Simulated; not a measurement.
GeH (chair-type functionalised monolayer), computed twice by G0W0.

The cell holds 4 atoms: 2 Ge and 2 H. Cell: a = 3.966 Å, b = 3.966 Å, c = 30.800 Å, α = 90.0°, β = 90.0°, γ = 120.0°. It derives from Ge1H1. Vacuum lies along c.

```xyz
4
Lattice="3.9656 0.0000 0.0000 -1.9828 3.4343 0.0000 0.0000 0.0000 30.8000" Properties=species:S:1:pos:R:3
Ge    0.0000    2.2896   15.7653
Ge    1.9828    1.1448   15.0347
H     0.0000    2.2896   17.3060
H     1.9828    1.1448   13.4940
```

The structure was relaxed with LDA. The runs that relaxed it are not among those shown.

The first (start LDA, 3×3×1 mesh, 510 empty bands, screening to 66 eV, PAW set soft_1 files; 1 × NVIDIA H100 80GB HBM3 (shared by 6 runs) with 2 threads of AMD EPYC 7R13 (Zen 3), shared host) gave, on its mesh: starting gap 1.21 eV, G0W0 gap 2.03 eV, mean of 1 + 4πα/V (set by the cell height) 7.35, 9.6 s.

Q: The second changes mesh from 3×3×1 to 6×6×1. What does it give?

It gave: starting gap 1.25 eV, G0W0 gap 2.37 eV, mean of 1 + 4πα/V (set by the cell height) 3.15, 21 s. The G0W0 gap moves by +0.34 eV, +0.04 eV from the start and +0.30 eV from the correction. Σc changes by −0.79 eV at the valence top and +0.84 eV at the conduction bottom, and Σx − Vxc between them by −1.33 eV.

Limits: not at the basis limit; coarse mesh for a sheet; no spin-orbit coupling.

[Paths, hosts, dates, memory and timing lines, banners, echoed tables and standing remarks are left out of the program output.]

[Logs are printed without paths, hosts, clocks, repeated set-up lines and the standing remarks that a program may print on its own settings, such as how far it seeks lower states.]

[Runs of the session that timed out or met a known fault of the program may be left out.]

[Cells called generated may have been cut or substituted from an entry of the Crystallography Open Database or the Materials Project.]

[Hosts, paths, dates, database ids (printed as entryN), source tags and the programs' standing remarks are cut or masked in the printed files.]
